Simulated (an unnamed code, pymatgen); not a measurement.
## Mg2CrCu2: diffraction from a script

Aim: the powder lines of Mg2CrCu2, from the structure by a short script. A made-up structure: cell and coordinates come from a PBEsol relaxation of a made-up starting structure.

Library: pymatgen 2026.9.24; kinematic powder X-ray diffraction, neutral independent atoms without anomalous dispersion, Lorentz-polarisation factor of an unpolarised beam without monochromator. For the neutron runs: kinematic powder neutron diffraction, constant wavelength, bound coherent scattering lengths of natural elements, Lorentz factor 1/(sin² θ cos θ), nuclear scattering alone.

## Run 1: Co Kα (mean) X-rays, λ = 1.79026 Å

File sample.cif:

```cif
data_sample
_cell_length_a 4.13528
_cell_length_b 5.12437
_cell_length_c 7.54401
_cell_angle_alpha 90.0000
_cell_angle_beta 90.0000
_cell_angle_gamma 90.0000
_space_group_name_H-M_alt 'Immm'
_space_group_IT_number 71
loop_
_space_group_symop_operation_xyz
  'x,y,z'
  '-x,-y,-z'
  '-x,-y,z'
  'x,y,-z'
  'x,-y,-z'
  '-x,y,z'
  '-x,y,-z'
  'x,-y,z'
  'x+1/2,y+1/2,z+1/2'
  '-x+1/2,-y+1/2,-z+1/2'
  '-x+1/2,-y+1/2,z+1/2'
  'x+1/2,y+1/2,-z+1/2'
  'x+1/2,-y+1/2,-z+1/2'
  '-x+1/2,y+1/2,z+1/2'
  '-x+1/2,y+1/2,-z+1/2'
  'x+1/2,-y+1/2,z+1/2'
loop_
_atom_site_label
_atom_site_type_symbol
_atom_site_fract_x
_atom_site_fract_y
_atom_site_fract_z
_atom_site_occupancy
  Cu1 Cu 0.500000 0.26940 0.000000 1
  Cr1 Cr 0.000000 0.000000 0.000000 1
  Mg1 Mg 0.000000 0.500000 0.19857 1
```

run.py:

```python
from pymatgen.analysis.diffraction.xrd import XRDCalculator
from pymatgen.core import Structure

s = Structure.from_file("sample.cif")
print(s.composition.formula, "|", len(s), "sites | density %.3f g/cm^3" % s.density)
calc = XRDCalculator(wavelength="CoKa", debye_waller_factors={"Cu": 0.46, "Cr": 0.5, "Mg": 0.87})
pat = calc.get_pattern(s, two_theta_range=(0, 80))
print("2theta      d       I   hkl x multiplicity")
for tt, d, i, hkls in zip(pat.x, pat.d_hkls, pat.y, pat.hkls):
    if i >= 1:
        print("%7.3f %7.4f %7.2f  " % (tt, d, i) + " ".join("(" + " ".join(map(str, h["hkl"])) + ")x%d" % h["multiplicity"] for h in hkls))
```

```console
$ python run.py
```

```text
Mg4 Cr2 Cu4 | 10 sites | density 4.730 g/cm^3
2theta      d       I   hkl x multiplicity
 24.382  4.2389    4.25  (0 1 1)x4
 27.456  3.7720   77.40  (0 0 2)x2
 28.582  3.6262   27.33  (1 0 1)x4
 32.300  3.2181    1.78  (1 1 0)x4
 40.897  2.5622    1.04  (0 2 0)x2
 42.893  2.4482   49.18  (1 1 2)x8
 46.721  2.2575    9.42  (0 1 3)x4
 49.242  2.1486   21.32  (1 0 3)x4
 49.965  2.1195   18.69  (0 2 2)x4
 50.652  2.0925  100.00  (1 2 1)x8
 51.306  2.0676   33.92  (2 0 0)x2
 56.669  1.8860   17.72  (0 0 4)x2
 59.168  1.8131   16.71  (2 0 2)x4
 65.001  1.6660    3.96  (0 3 1)x4
 65.873  1.6463   21.77  (1 2 3)x8
 66.750  1.6272    2.99  (1 1 4)x8
 69.081  1.5787    1.01  (1 3 0)x4
 71.898  1.5248    4.51  (2 1 3)x8
 72.220  1.5189    1.83  (0 2 4)x4
 74.430  1.4800   10.54  (2 2 2)x8
 75.853  1.4563    1.16  (1 3 2)x8
 78.619  1.4130    6.00  (0 3 3)x4
 79.943  1.3934   11.76  (2 0 4)x4
```

Run time: 2.5 s on 4 threads of Arm Neoverse N1, on a shared host, peak memory 0.17 GiB.

23 lines are printed; the strongest is 121 at 50.65° (d = 2.092 Å).

## Run 2: neutrons of λ = 1.225 Å

File run.py:

```python
from pymatgen.analysis.diffraction.neutron import NDCalculator
from pymatgen.core import Structure

s = Structure.from_file("sample.cif")
print(s.composition.formula, "|", len(s), "sites | density %.3f g/cm^3" % s.density)
calc = NDCalculator(wavelength=1.225)
pat = calc.get_pattern(s, two_theta_range=(0, 65))
rows = sorted(zip(pat.y, pat.x, pat.d_hkls, pat.hkls), key=lambda r: -r[0])[:25]
print("the strongest lines\n     I   2theta       d  hkl")
for i, tt, d, hkls in rows:
    print("%6.1f %8.3f %7.4f  " % (i, tt, d) + " ".join("(" + " ".join(map(str, h["hkl"])) + ")x%d" % h["multiplicity"] for h in hkls))
```

```console
$ python run.py
```

```text
Mg4 Cr2 Cu4 | 10 sites | density 4.730 g/cm^3
the strongest lines
     I   2theta       d  hkl
 100.0   34.040  2.0925  (1 2 1)x8
  68.6   59.187  1.2403  (1 2 5)x8
  55.3   28.977  2.4482  (1 1 2)x8
  46.3   33.126  2.1486  (1 0 3)x4
  44.8   34.463  2.0676  (2 0 0)x2
  43.0   48.893  1.4800  (2 2 2)x8
  41.9   33.595  2.1195  (0 2 2)x4
  36.5   61.469  1.1985  (3 2 1)x8
  23.6   52.153  1.3934  (2 0 4)x4
  23.4   63.341  1.1666  (2 3 3)x8
  21.1   19.449  3.6262  (1 0 1)x4
  20.5   37.902  1.8860  (0 0 4)x2
  17.8   18.690  3.7720  (0 0 2)x2
  16.5   57.124  1.2811  (0 4 0)x2
  16.3   60.892  1.2087  (3 0 3)x4
  16.2   51.378  1.4130  (0 3 3)x4
  16.1   58.412  1.2552  (3 1 2)x8
  13.4   31.485  2.2575  (0 1 3)x4
  12.9   47.370  1.5248  (2 1 3)x8
  12.5   43.683  1.6463  (1 2 3)x8
  10.7   58.306  1.2573  (0 0 6)x2
   9.7   45.656  1.5787  (1 3 0)x4
   8.6   39.488  1.8131  (2 0 2)x4
   6.5   21.944  3.2181  (1 1 0)x4
   6.0   62.204  1.1857  (2 1 5)x8
```

Time and hardware: 2.5 s on 4 threads of Arm Neoverse N1 (shared host), peak memory 0.17 GiB.

25 lines are printed; the strongest is 121 at 34.04° (d = 2.092 Å).

## Run 3: Cu Kα (mean) X-rays, λ = 1.54184 Å

Contents of POSCAR:

```
sample
1.0
    4.1352844400     0.0000000000     0.0000000000
    0.0000000000     5.1243688100     0.0000000000
    0.0000000000     0.0000000000     7.5440072900
Cu Cr Mg
4 2 4
Direct
0.50000000 0.26940000 0.00000000
0.50000000 0.73060000 0.00000000
0.00000000 0.76940000 0.50000000
0.00000000 0.23060000 0.50000000
0.00000000 0.00000000 0.00000000
0.50000000 0.50000000 0.50000000
0.00000000 0.50000000 0.19857000
0.00000000 0.50000000 0.80143000
0.50000000 0.00000000 0.69857000
0.50000000 0.00000000 0.30143000
```

File run.py:

```python
from pymatgen.analysis.diffraction.xrd import XRDCalculator
from pymatgen.core import Structure

s = Structure.from_file("POSCAR")
print(s.composition.formula, "|", len(s), "sites | density %.3f g/cm^3" % s.density)
calc = XRDCalculator(wavelength="CuKa")
pat = calc.get_pattern(s, two_theta_range=(0, 75))
rows = sorted(zip(pat.y, pat.x, pat.d_hkls, pat.hkls), key=lambda r: -r[0])[:25]
print("the strongest lines\n     I   2theta       d  hkl")
for i, tt, d, hkls in rows:
    print("%6.1f %8.3f %7.4f  " % (i, tt, d) + " ".join("(" + " ".join(map(str, h["hkl"])) + ")x%d" % h["multiplicity"] for h in hkls))
```

```console
$ python run.py
```

```text
Mg4 Cr2 Cu4 | 10 sites | density 4.730 g/cm^3
the strongest lines
     I   2theta       d  hkl
 100.0   43.236  2.0925  (1 2 1)x8
  71.2   23.586  3.7720  (0 0 2)x2
  48.3   36.709  2.4482  (1 1 2)x8
  34.2   43.783  2.0676  (2 0 0)x2
  25.2   24.549  3.6262  (1 0 1)x4
  22.1   55.843  1.6463  (1 2 3)x8
  21.4   42.053  2.1486  (1 0 3)x4
  18.8   42.659  2.1195  (0 2 2)x4
  18.1   48.254  1.8860  (0 0 4)x2
  16.8   50.326  1.8131  (2 0 2)x4
  12.2   67.182  1.3934  (2 0 4)x4
  11.3   62.783  1.4800  (2 2 2)x8
   9.5   39.936  2.2575  (0 1 3)x4
   6.4   66.131  1.4130  (0 3 3)x4
   5.5   73.993  1.2811  (0 4 0)x2
   5.0   60.743  1.5248  (2 1 3)x8
   4.1   55.129  1.6660  (0 3 1)x4
   3.9   20.957  4.2389  (0 1 1)x4
   3.2   72.921  1.2973  (2 3 1)x8
   3.1   56.560  1.6272  (1 1 4)x8
   1.9   61.003  1.5189  (0 2 4)x4
   1.6   27.721  3.2181  (1 1 0)x4
   1.3   63.924  1.4563  (1 3 2)x8
   1.3   69.296  1.3560  (3 0 1)x4
   1.1   58.459  1.5787  (1 3 0)x4
```

It took 2.9 s on 4 threads of Arm Neoverse N1, on a shared host, peak memory 0.18 GiB.

25 lines are printed; the strongest is 121 at 43.24° (d = 2.092 Å).

**Reading.** The cell of run 1 is orthorhombic, Immm. All indices obey h+k+l=2n, so the lattice is body-centred (I). The space group sets no further condition on zones or rows. Absences alone leave I222, I2_12_12_1, I2mm, Im2m, Imm2 and Immm; intensities must choose among them.

[Logs are printed without paths, hosts, clocks, repeated set-up lines and the standing remarks that a program may print on its own settings, such as how far it seeks lower states.]

[A formula made up here can match a known compound.]
